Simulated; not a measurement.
**Random rutile alloy of IrO2 and SiO2 (96 atoms) in motion**

Wanted: a short trajectory of random rutile alloy of IrO2 and SiO2 (96 atoms) with its pair distributions.

Main program and level: unnamed code; Kohn-Sham DFT, PBE, PAW (set soft_2), plane waves.

### Step 1. Starting point

The cell holds 96 atoms: 20 Si, 64 O and 12 Ir. Its edges and angles: a = 8.597 Å, b = 8.597 Å, c = 11.394 Å, α = 90.0°, β = 90.0°, γ = 90.0°. It derives from IrO2 (rutile) and SiO2, repeated 2×2×4. Rutile IrO2, 2 x 2 x 4 conventional cells, 20 of 32 Ir sites given to Si at random (x = 0.625), lattice by Vegard's rule (cell 4.299, 4.299, 2.848, 90, 90, 90); every coordinate displaced by a Gaussian of 0.07 Å.

Limits known from the start: The host structure and its lattice constant were typed by rule, without a check against the phase diagram. The main run has no spin polarisation, so moments on Ir can't form in it, and no Hubbard term. The levels lack spin–orbit coupling, which is large for the heavy elements here.

### Step 2. Dynamics started at 600 K

Without a thermostat the total energy must stay constant, which tests forces and time step. The time step is 1.0 fs.

input.yaml reads:

```yaml
crystal:
  lattice:
    - [8.5972, 0.0, 0.0]
    - [0.0, 8.5972, 0.0]
    - [0.0, 0.0, 11.3936]
  atoms:
    - { symbol: Si, position: [0.01719, 0.01725, 0.00296] }
    - { symbol: Si, position: [0.24926, 0.24691, 0.12539] }
    - { symbol: O, position: [0.14603, 0.14441, 0.98833] }
    - { symbol: O, position: [0.33607, 0.35739, 0.00614] }
    - { symbol: O, position: [0.10532, 0.40743, 0.1324] }
    - { symbol: O, position: [0.40604, 0.09796, 0.12981] }
    - { symbol: Ir, position: [0.00011, 0.00461, 0.25328] }
    - { symbol: Ir, position: [0.25423, 0.24253, 0.36568] }
    - { symbol: O, position: [0.15073, 0.15141, 0.25651] }
    - { symbol: O, position: [0.33448, 0.3353, 0.24574] }
    - { symbol: O, position: [0.08282, 0.39352, 0.36992] }
    - { symbol: O, position: [0.40767, 0.08785, 0.38141] }
    - { symbol: Ir, position: [0.98752, 0.9949, 0.50409] }
    - { symbol: Ir, position: [0.25513, 0.23625, 0.6303] }
    - { symbol: O, position: [0.14019, 0.13953, 0.5115] }
    - { symbol: O, position: [0.34552, 0.36356, 0.51181] }
    - { symbol: O, position: [0.08651, 0.41414, 0.62249] }
    - { symbol: O, position: [0.40044, 0.09557, 0.6185] }
    - { symbol: Si, position: [0.01131, 0.00894, 0.75088] }
    - { symbol: Si, position: [0.25787, 0.23022, 0.87309] }
    - { symbol: O, position: [0.15096, 0.15141, 0.74899] }
    - { symbol: O, position: [0.3373, 0.34666, 0.75523] }
    - { symbol: O, position: [0.10348, 0.38788, 0.86619] }
    - { symbol: O, position: [0.40675, 0.08402, 0.88198] }
    - { symbol: Si, position: [0.99542, 0.49066, 0.00097] }
    - { symbol: Si, position: [0.26301, 0.73461, 0.11716] }
    - { symbol: O, position: [0.15821, 0.66155, 0.00362] }
    - { symbol: O, position: [0.35145, 0.84604, 0.00416] }
    - { symbol: O, position: [0.08505, 0.91317, 0.11845] }
    - { symbol: O, position: [0.41054, 0.60271, 0.12136] }
    - { symbol: Si, position: [0.01098, 0.50009, 0.25272] }
    - { symbol: Si, position: [0.24992, 0.74933, 0.38664] }
    - { symbol: O, position: [0.14186, 0.6486, 0.24762] }
    - { symbol: O, position: [0.35193, 0.84696, 0.25211] }
    - { symbol: O, position: [0.09957, 0.89672, 0.36868] }
    - { symbol: O, position: [0.39445, 0.58495, 0.37744] }
    - { symbol: Si, position: [0.98904, 0.49226, 0.49806] }
    - { symbol: Ir, position: [0.25582, 0.75287, 0.62335] }
    - { symbol: O, position: [0.15289, 0.6361, 0.50446] }
    - { symbol: O, position: [0.35015, 0.85813, 0.48655] }
    - { symbol: O, position: [0.1071, 0.90706, 0.62829] }
    - { symbol: O, position: [0.41943, 0.59436, 0.62971] }
    - { symbol: Ir, position: [0.0088, 0.50807, 0.74878] }
    - { symbol: Si, position: [0.24834, 0.75506, 0.86734] }
    - { symbol: O, position: [0.14822, 0.65873, 0.74269] }
    - { symbol: O, position: [0.33529, 0.84733, 0.75465] }
    - { symbol: O, position: [0.09865, 0.89111, 0.85967] }
    - { symbol: O, position: [0.4103, 0.59757, 0.88713] }
    - { symbol: Si, position: [0.49781, 0.99853, 0.99926] }
    - { symbol: Ir, position: [0.75191, 0.25732, 0.1308] }
    - { symbol: O, position: [0.65414, 0.14257, 0.00168] }
    - { symbol: O, position: [0.84439, 0.3504, 0.99016] }
    - { symbol: O, position: [0.5888, 0.40509, 0.12075] }
    - { symbol: O, position: [0.9042, 0.09196, 0.12548] }
    - { symbol: Si, position: [0.5066, 0.99522, 0.24559] }
    - { symbol: Ir, position: [0.75209, 0.25821, 0.37348] }
    - { symbol: O, position: [0.66671, 0.14287, 0.24732] }
    - { symbol: O, position: [0.84888, 0.33155, 0.24776] }
    - { symbol: O, position: [0.58894, 0.39926, 0.37736] }
    - { symbol: O, position: [0.90046, 0.09089, 0.38356] }
    - { symbol: Ir, position: [0.49743, 0.02012, 0.49436] }
    - { symbol: Ir, position: [0.75059, 0.25326, 0.63492] }
    - { symbol: O, position: [0.64207, 0.14979, 0.49529] }
    - { symbol: O, position: [0.85266, 0.36003, 0.49864] }
    - { symbol: O, position: [0.61201, 0.41186, 0.63062] }
    - { symbol: O, position: [0.88924, 0.09398, 0.62175] }
    - { symbol: Si, position: [0.5079, 0.98666, 0.75128] }
    - { symbol: Si, position: [0.73997, 0.25411, 0.86813] }
    - { symbol: O, position: [0.65672, 0.14588, 0.74393] }
    - { symbol: O, position: [0.84885, 0.34762, 0.74864] }
    - { symbol: O, position: [0.60991, 0.40311, 0.87717] }
    - { symbol: O, position: [0.90695, 0.08853, 0.86829] }
    - { symbol: Ir, position: [0.4942, 0.50618, 0.00597] }
    - { symbol: Si, position: [0.7578, 0.75814, 0.12761] }
    - { symbol: O, position: [0.66243, 0.66244, 0.99994] }
    - { symbol: O, position: [0.85495, 0.85153, 0.9966] }
    - { symbol: O, position: [0.59014, 0.90586, 0.12356] }
    - { symbol: O, position: [0.90075, 0.5907, 0.12685] }
    [... 12 atom lines left out ...]
    - { symbol: Si, position: [0.48873, 0.50268, 0.74693] }
    - { symbol: Si, position: [0.74805, 0.75303, 0.87719] }
    - { symbol: O, position: [0.64937, 0.64495, 0.76037] }
    - { symbol: O, position: [0.84331, 0.84626, 0.74705] }
    - { symbol: O, position: [0.61069, 0.91303, 0.88595] }
    - { symbol: O, position: [0.91502, 0.59934, 0.8818] }
kpoints:
  mp_grid: { grid: [1, 1, 1] }
hamiltonian:
  xc: pbe
scf:
  occupations: { method: gaussian, width: 0.025 }
output:
  forces: true
md:
  timestep: 1.0
  n_steps: 66
  ensemble: nve
  temperature: 600
  initial_velocities: maxwell_boltzmann
  seed: 7572
```

The run is started by

```
dft run input.yaml --threads 8 --pin off --max-ram 15872MiB --backend cpu --events-out ev --progress --plain --runs-dir out
```

Numbers of over 12 decimals in the logs are rounded to 6 here.

Output:

```text
Warning: md: disabling space-group detection — thermal motion breaks the input geometry's symmetry, so no spatial operation reduces the k-mesh or symmetrises the density; time reversal is kept, so that k and −k are solved as one point where they differ and the mesh holds both, and exact exchange and, on two spinor components, a DFT+U term hold to it where the run has them: [...]
Engine: dft, aarch64-unknown-linux-gnu
Pseudopotentials: kind: paw
Pseudopotential: Si, paw, valence charge 4, recommended cutoff 420 eV (normal), Si.paw
Pseudopotential: O, paw, valence charge 6, recommended cutoff 420 eV (normal), O.paw
Pseudopotential: Ir, paw, valence charge 17, recommended cutoff 420 eV (normal), Ir.paw
[... 5 lines on functional and potentials left out ...]
Crystal: 96 atoms, lattice volume = 842.122 Å³
Basis set: ecut = 420 eV, 16479 PW (Γ), exchange–correlation on 120×120×160 points (8 copies of the dense FFT grid, shifted against one another)
Bands: 430, of which v1, the nominal top of the filled ones, is band 334 counted from 1 (333 counted from 0)
Symmetry: 1 space group operations
k-points: 1
[... 7 lines on functional and potentials left out ...]
Initial density: superposition of atomic densities (neutral atoms: chi_scale 0, normalization atom), corrected by the library's trained network
Initial wavefunctions: pseudopotential atomic-orbital guess
Functional: x = pbe(κ = 0.804, μ = 0.219515), c = pbe(β = 0.066725)
SCF iter   1: F=—  HF=-192235.279592 eV  |F-HF|=—  |Δ(HF+E_count)|=         —  Δρ=1.76e-2  dr2=6.59e0  ethr=1.77e-3  ⟨swp⟩=6.0  Hψ=1809  notcnv=0  defer=24
preconditioner: auto → Resta (q_TF=auto, 2.625 Å⁻¹)  ε∞=4.9  [insulator: Δε(μ)=0.034 eV  Ē_g=15.417 eV  σ=0.025 eV  W_gap=0.67  n_scr=244 (ndim 8)  ℏωp=30.6 eV  f_vac=0.000  D(μ)=56.15/eV (n_scr^D=616)  ε∞_Penn≈4.9]
SCF iter   2: F=—  HF=-192234.884880 eV  |F-HF|=—  |Δ(HF+E_count)|=   3.95e-1  Δρ=7.23e-3  dr2=9.64e-1  ethr=9.87e-4  ⟨swp⟩=1.0  Hψ=495  notcnv=0  defer=39
SCF iter   3: F=—  HF=-192234.802686 eV  |F-HF|=—  |Δ(HF+E_count)|=   8.22e-2  Δρ=4.74e-3  dr2=2.35e-1  ethr=1.44e-4  ⟨swp⟩=2.0  Hψ=345  notcnv=0  defer=90
SCF iter   4: F=—  HF=-192234.786717 eV  |F-HF|=—  |Δ(HF+E_count)|=   1.60e-2  Δρ=2.01e-3  dr2=6.04e-2  ethr=3.52e-5  ⟨swp⟩=1.0  Hψ=340  notcnv=0  defer=90
SCF iter   5: F=—  HF=-192234.782616 eV  |F-HF|=—  |Δ(HF+E_count)|=   4.10e-3  Δρ=1.74e-3  dr2=2.92e-2  ethr=9.05e-6  ⟨swp⟩=1.0  Hψ=340  notcnv=0  defer=90
SCF iter   6: F=—  HF=-192234.781268 eV  |F-HF|=—  |Δ(HF+E_count)|=   1.35e-3  Δρ=6.42e-4  dr2=8.87e-3  ethr=4.37e-6  ⟨swp⟩=1.0  Hψ=340  notcnv=0  defer=90
SCF iter   7: F=—  HF=-192234.781003 eV  |F-HF|=—  |Δ(HF+E_count)|=   2.65e-4  Δρ=3.37e-4  dr2=3.18e-3  ethr=1.33e-6  ⟨swp⟩=1.0  Hψ=340  notcnv=0  defer=90
SCF iter   8: F=—  HF=-192234.780882 eV  |F-HF|=—  |Δ(HF+E_count)|=   1.21e-4  Δρ=1.57e-4  dr2=5.04e-4  ethr=4.76e-7  ⟨swp⟩=1.0  Hψ=340  notcnv=0  defer=90
SCF iter   9: F=—  HF=-192234.780858 eV  |F-HF|=—  |Δ(HF+E_count)|=   2.40e-5  Δρ=6.83e-5  dr2=1.43e-4  ethr=7.54e-8  ⟨swp⟩=1.0  Hψ=340  notcnv=0  defer=90
SCF iter  10: F=—  HF=-192234.780851 eV  |F-HF|=—  |Δ(HF+E_count)|=   7.16e-6  Δρ=2.73e-5  dr2=1.88e-5  ethr=2.15e-8  ⟨swp⟩=1.0  Hψ=340  notcnv=0  defer=90
SCF iter  11: F=—  HF=-192234.780573 eV  |F-HF|=—  |Δ(HF+E_count)|=   2.78e-4  Δρ=1.15e-5  dr2=3.18e-6  ethr=2.82e-9  ⟨swp⟩=2.0  Hψ=347  notcnv=0  defer=90
SCF iter  12: F=—  HF=-192234.780573 eV  |F-HF|=—  |Δ(HF+E_count)|=   5.70e-8  Δρ=4.58e-6  dr2=4.65e-7  ethr=4.76e-10  ⟨swp⟩=2.0  Hψ=342  notcnv=0  defer=90
SCF iter  13: F=—  HF=-192234.780573 eV  |F-HF|=—  |Δ(HF+E_count)|=   2.07e-8  Δρ=2.74e-6  dr2=2.11e-7  ethr=6.96e-11  ⟨swp⟩=2.0  Hψ=353  notcnv=0  defer=90
SCF iter  14: F=-192234.780573 eV  HF=-192234.780573 eV  |F-HF|=1.16e-8  |Δ(HF+E_count)|=   4.54e-9  Δρ=1.34e-6  dr2=1.43e-8  ethr=1.44e-11  ⟨swp⟩=3.0  Hψ=972  notcnv=0
SCF 1 converged in 14 iterations: F = -192234.780573 eV  dr2 = 1.43e-8
  greatest PAW one-centre occupation: 1.001 electrons in one spin orbital (limit 2), on the Ir atom at site 60 (counted from 0), in its partial waves of l = 1
md step     0: t =     0.00 fs  T =   600.0 K  F+E_penalty+E_count = -192234.78057339 eV  E_kin = 7.367820 eV  conserved = -192227.41275345 eV  (14 SCF iters)
[...]
md step     1: t =     1.00 fs  T =   649.3 K  F+E_penalty+E_count = -192235.39446495 eV  E_kin = 7.973547 eV  conserved = -192227.42091797 eV  (11 SCF iters)
[...]
md step     2: t =     2.00 fs  T =   789.4 K  F+E_penalty+E_count = -192237.13202579 eV  E_kin = 9.693604 eV  conserved = -192227.43842158 eV  (11 SCF iters)
md step     3: t =     3.00 fs  T =   998.0 K  F+E_penalty+E_count = -192239.71616437 eV  E_kin = 12.255607 eV  conserved = -192227.46055775 eV  (10 SCF iters)
md step     4: t =     4.00 fs  T =  1246.7 K  F+E_penalty+E_count = -192242.79156427 eV  E_kin = 15.308974 eV  conserved = -192227.48258979 eV  (10 SCF iters)
md step     5: t =     5.00 fs  T =  1506.3 K  F+E_penalty+E_count = -192245.99769929 eV  E_kin = 18.496540 eV  conserved = -192227.50115898 eV  (7 SCF iters)
md step     6: t =     6.00 fs  T =  1751.5 K  F+E_penalty+E_count = -192249.02272154 eV  E_kin = 21.508177 eV  conserved = -192227.51454448 eV  (6 SCF iters)
md step     7: t =     7.00 fs  T =  1963.4 K  F+E_penalty+E_count = -192251.63282673 eV  E_kin = 24.110515 eV  conserved = -192227.52231129 eV  (6 SCF iters)
md step     8: t =     8.00 fs  T =  2130.0 K  F+E_penalty+E_count = -192253.68068780 eV  E_kin = 26.155472 eV  conserved = -192227.52521560 eV  (6 SCF iters)
md step     9: t =     9.00 fs  T =  2245.4 K  F+E_penalty+E_count = -192255.09678908 eV  E_kin = 27.572360 eV  conserved = -192227.52442875 eV  (6 SCF iters)
md step    10: t =    10.00 fs  T =  2308.8 K  F+E_penalty+E_count = -192255.87295740 eV  E_kin = 28.351928 eV  conserved = -192227.52102917 eV  (10 SCF iters)
md step    11: t =    11.00 fs  T =  2323.3 K  F+E_penalty+E_count = -192256.04568899 eV  E_kin = 28.529571 eV  conserved = -192227.51611840 eV  (7 SCF iters)
md step    12: t =    12.00 fs  T =  2294.0 K  F+E_penalty+E_count = -192255.68024570 eV  E_kin = 28.169729 eV  conserved = -192227.51051634 eV  (9 SCF iters)
md step    13: t =    13.00 fs  T =  2227.6 K  F+E_penalty+E_count = -192254.85902371 eV  E_kin = 27.354659 eV  conserved = -192227.50436482 eV  (9 SCF iters)
md step    14: t =    14.00 fs  T =  2132.0 K  F+E_penalty+E_count = -192253.67775319 eV  E_kin = 26.180168 eV  conserved = -192227.49758520 eV  (8 SCF iters)
md step    15: t =    15.00 fs  T =  2015.9 K  F+E_penalty+E_count = -192252.24524644 eV  E_kin = 24.755098 eV  conserved = -192227.49014802 eV  (9 SCF iters)
md step    16: t =    16.00 fs  T =  1889.3 K  F+E_penalty+E_count = -192250.68268692 eV  E_kin = 23.200508 eV  conserved = -192227.48217921 eV  (9 SCF iters)
md step    17: t =    17.00 fs  T =  1762.7 K  F+E_penalty+E_count = -192249.12008004 eV  E_kin = 21.645894 eV  conserved = -192227.47418583 eV  (8 SCF iters)
md step    18: t =    18.00 fs  T =  1646.6 K  F+E_penalty+E_count = -192247.68712462 eV  E_kin = 20.219983 eV  conserved = -192227.46714200 eV  (7 SCF iters)
md step    19: t =    19.00 fs  T =  1550.2 K  F+E_penalty+E_count = -192246.49768830 eV  E_kin = 19.035454 eV  conserved = -192227.46223414 eV  (6 SCF iters)
md step    20: t =    20.00 fs  T =  1479.8 K  F+E_penalty+E_count = -192245.63169519 eV  E_kin = 18.171366 eV  conserved = -192227.46032871 eV  (11 SCF iters)
md step    21: t =    21.00 fs  T =  1438.2 K  F+E_penalty+E_count = -192245.12214627 eV  E_kin = 17.660664 eV  conserved = -192227.46148232 eV  (7 SCF iters)
md step    22: t =    22.00 fs  T =  1424.2 K  F+E_penalty+E_count = -192244.95410588 eV  E_kin = 17.489208 eV  conserved = -192227.46489817 eV  (6 SCF iters)
md step    23: t =    23.00 fs  T =  1433.8 K  F+E_penalty+E_count = -192245.07636459 eV  E_kin = 17.607039 eV  conserved = -192227.46932581 eV  (6 SCF iters)
[...]
md step    59: t =    59.00 fs  T =  1860.4 K  F+E_penalty+E_count = -192250.33362100 eV  E_kin = 22.844981 eV  conserved = -192227.48864022 eV  (6 SCF iters)
md step    60: t =    60.00 fs  T =  1855.6 K  F+E_penalty+E_count = -192250.27629351 eV  E_kin = 22.785980 eV  conserved = -192227.49031339 eV  (12 SCF iters)
md step    61: t =    61.00 fs  T =  1840.3 K  F+E_penalty+E_count = -192250.08865766 eV  E_kin = 22.597734 eV  conserved = -192227.49092378 eV  (7 SCF iters)
md step    62: t =    62.00 fs  T =  1813.5 K  F+E_penalty+E_count = -192249.75971463 eV  E_kin = 22.269390 eV  conserved = -192227.49032499 eV  (6 SCF iters)
md step    63: t =    63.00 fs  T =  1776.0 K  F+E_penalty+E_count = -192249.29778005 eV  E_kin = 21.809247 eV  conserved = -192227.48853294 eV  (6 SCF iters)
md step    64: t =    64.00 fs  T =  1730.0 K  F+E_penalty+E_count = -192248.72994573 eV  E_kin = 21.244151 eV  conserved = -192227.48579516 eV  (6 SCF iters)
md step    65: t =    65.00 fs  T =  1678.8 K  F+E_penalty+E_count = -192248.09809614 eV  E_kin = 20.615527 eV  conserved = -192227.48256893 eV  (6 SCF iters)
[...]
md step    66: t =    66.00 fs  T =  1626.5 K  F+E_penalty+E_count = -192247.45183008 eV  E_kin = 19.972401 eV  conserved = -192227.47942946 eV  (14 SCF iters)
SCF converged after 14 iterations
Free energy (F): -192247.451830 eV
Harris-Foulkes:  -192247.451830 eV  (|F-HF|=3.65e-8)
Internal energy: -192247.426794 eV  (E = F + TS)
E sigma→0 (E₀):  -192247.439312 eV
Entropy (-TS):   -0.025036 eV (-0.261 meV/atom)
Fermi energy:    12.783600 eV
--- Per-component energies (eV) ---
  E_band       = -2083.194914
  E_kinetic    = 19851.210352
  E_local      = -43227.543136  (includes V_loc(G=0)·N_el)
  E_nonlocal   = 4423.527841
  E_hartree    = 16332.721686
  E_xc         = -9083.682321
  E_vxc        = -10627.944342  (∫ρ·V_xc dr)
  E_paw        = -131098.061653  (= ΣΔE_a)
  E_vpaw       = -5168.047052  (= ΣTr[D̂ρ^β])
  E_aug_tail   = 0.161655  (compensation charges beyond the density's cutoff)
  E_ewald      = -49445.761219
  E_smearing   = -0.025036  (= −TS)
  E_closure    = -0.000000  (closes the sum)
  Σ components = -192247.451830   (vs F -192247.451830, Δ=0.00e0)
--- Forces (eV/Å), atoms counted from 1 ---
  atom   1  Si     1.16423125    -0.32789577     0.16010232
  atom   2  Si     1.52742801     2.88952841    -5.77432026
  atom   3  O     -0.62255776    -0.54504280    -0.37981281
  atom   4  O     -0.20528556     0.32533076    -0.11012345
  atom   5  O     -0.12579499     1.10062808    -1.13853842
  atom   6  O      1.40061097    -0.24468373    -3.25239968
  atom   7  Ir     2.46961204    -1.57571395     4.60278673
  atom   8  Ir     0.65306732     2.04562223    -2.25279070
  atom   9  O     -1.98573406    -1.88216420     2.77443810
  atom  10  O     -0.88938144    -1.12749475     2.16715056
  atom  11  O      0.81899296    -2.08686159     0.49454770
  atom  12  O      1.76073924    -2.54985287    -1.03304794
  atom  13  Ir    -0.65476268     1.87817304    -5.36587545
  atom  14  Ir     1.13520322     0.95851392    -3.63410026
[...]
atom  95  O     -0.93605068    -2.61426569     0.61056430
  atom  96  O     -0.58489189     0.19791941    -1.11419151
  max |Σ_I F_I| component: 5.73e-5 eV/Å
--- MD trajectory: 66 steps, t = 0.0 → 66.0 fs ---
  final state: T = 1626.5 K   F+E_penalty+E_count = -192247.45183008 eV   E_kin = 19.972401 eV
  conserved energy: peak-to-peak 1.125e-1 eV (1.171e-3 eV/atom) over 66.0 fs
```

The job ended after 4.6 min (8 threads of Arm Neoverse V1, shared host; peak memory 1.5 GiB).

The column dr2 measures how far the density is from self-consistency, as an energy; F and HF (Harris–Foulkes) agree once it is small.

The program notes that it switched symmetry off.

Rows from the run:

| time (fs) | T (K) | potential (meV/atom) | conserved (meV/atom) |
| --- | --- | --- | --- |
| 0.0 | 600 | 0.0 | 0.00 |
| 4.0 | 1247 | -83.4 | -0.73 |
| 9.0 | 2245 | -211.6 | -1.16 |
| 13.0 | 2228 | -209.2 | -0.95 |
| 18.0 | 1647 | -134.4 | -0.57 |
| 22.0 | 1424 | -106.0 | -0.54 |
| 26.0 | 1550 | -122.2 | -0.69 |
| 31.0 | 1801 | -154.4 | -0.81 |
| 35.0 | 1845 | -160.0 | -0.79 |
| 40.0 | 1738 | -146.2 | -0.67 |
| 44.0 | 1746 | -147.3 | -0.70 |
| 48.0 | 1814 | -156.1 | -0.79 |
| 53.0 | 1822 | -157.1 | -0.71 |
| 57.0 | 1848 | -160.4 | -0.74 |
| 62.0 | 1814 | -156.0 | -0.81 |
| 66.0 | 1626 | -132.0 | -0.69 |

Mean square displacement from the first frame to the last: Si 0.038 Å², O 0.10 Å², Ir 0.055 Å².

Table of mean square displacement by time lag:

| time lag (fs) | Ir (Å²) | O (Å²) | Si (Å²) |
| --- | --- | --- | --- |
| 1.0 | 2.3e-5 | 2.8e-4 | 1.3e-4 |
| 2.0 | 9.1e-5 | 0.00113 | 5.3e-4 |
| 3.0 | 2.1e-4 | 0.00253 | 0.00119 |
| 5.0 | 5.8e-4 | 0.00695 | 0.00328 |
| 6.0 | 8.4e-4 | 0.00989 | 0.00469 |
| 7.0 | 0.00114 | 0.0133 | 0.00633 |
| 9.0 | 0.00189 | 0.0211 | 0.0102 |
| 10.0 | 0.00234 | 0.0254 | 0.0124 |
| 11.0 | 0.00283 | 0.0298 | 0.0148 |
| 13.0 | 0.00394 | 0.0390 | 0.0199 |
| 14.0 | 0.00456 | 0.0435 | 0.0226 |
| 15.0 | 0.00523 | 0.0479 | 0.0253 |
| 17.0 | 0.00667 | 0.0561 | 0.0308 |
| 18.0 | 0.00745 | 0.0598 | 0.0336 |
| 19.0 | 0.00827 | 0.0631 | 0.0363 |
| 21.0 | 0.0100 | 0.0687 | 0.0414 |
| 22.0 | 0.0109 | 0.0709 | 0.0438 |
| 23.0 | 0.0119 | 0.0728 | 0.0460 |
| 25.0 | 0.0139 | 0.0752 | 0.0498 |
| 26.0 | 0.0149 | 0.0759 | 0.0514 |
| 27.0 | 0.0160 | 0.0763 | 0.0528 |
| 29.0 | 0.0182 | 0.0761 | 0.0548 |
| 30.0 | 0.0194 | 0.0757 | 0.0554 |
| 31.0 | 0.0205 | 0.0750 | 0.0558 |
| 33.0 | 0.0229 | 0.0733 | 0.0560 |

Over the second half of 66 fs the temperature averages 1795 K with swings of 55 K r.m.s. The conserved energy stays within 1.2 meV/atom, peak to peak. From first frame to last O has the largest mean square displacement, 0.10 Å² at the end; the farthest move is 0.61 Å. The mean temperature of 1795 K lies well off the 600 K of the input: without a thermostat, the energy that the start releases heats the cell. The count of bonds goes from 191 in the first frame to 191 in the last, by one set of cutoffs: 1 pairs passed out of them and 1 came within. The run spans 0.07 ps, too short for its means to be equilibrium values.

(Part 1 of 2 ends here.)

[Logs are printed without paths, hosts, clocks, repeated set-up lines and the standing remarks that a program may print on its own settings, such as how far it seeks lower states.]

[Hosts, paths, dates, database ids (printed as entryN), source tags and the programs' standing remarks are cut or masked in the printed files.]
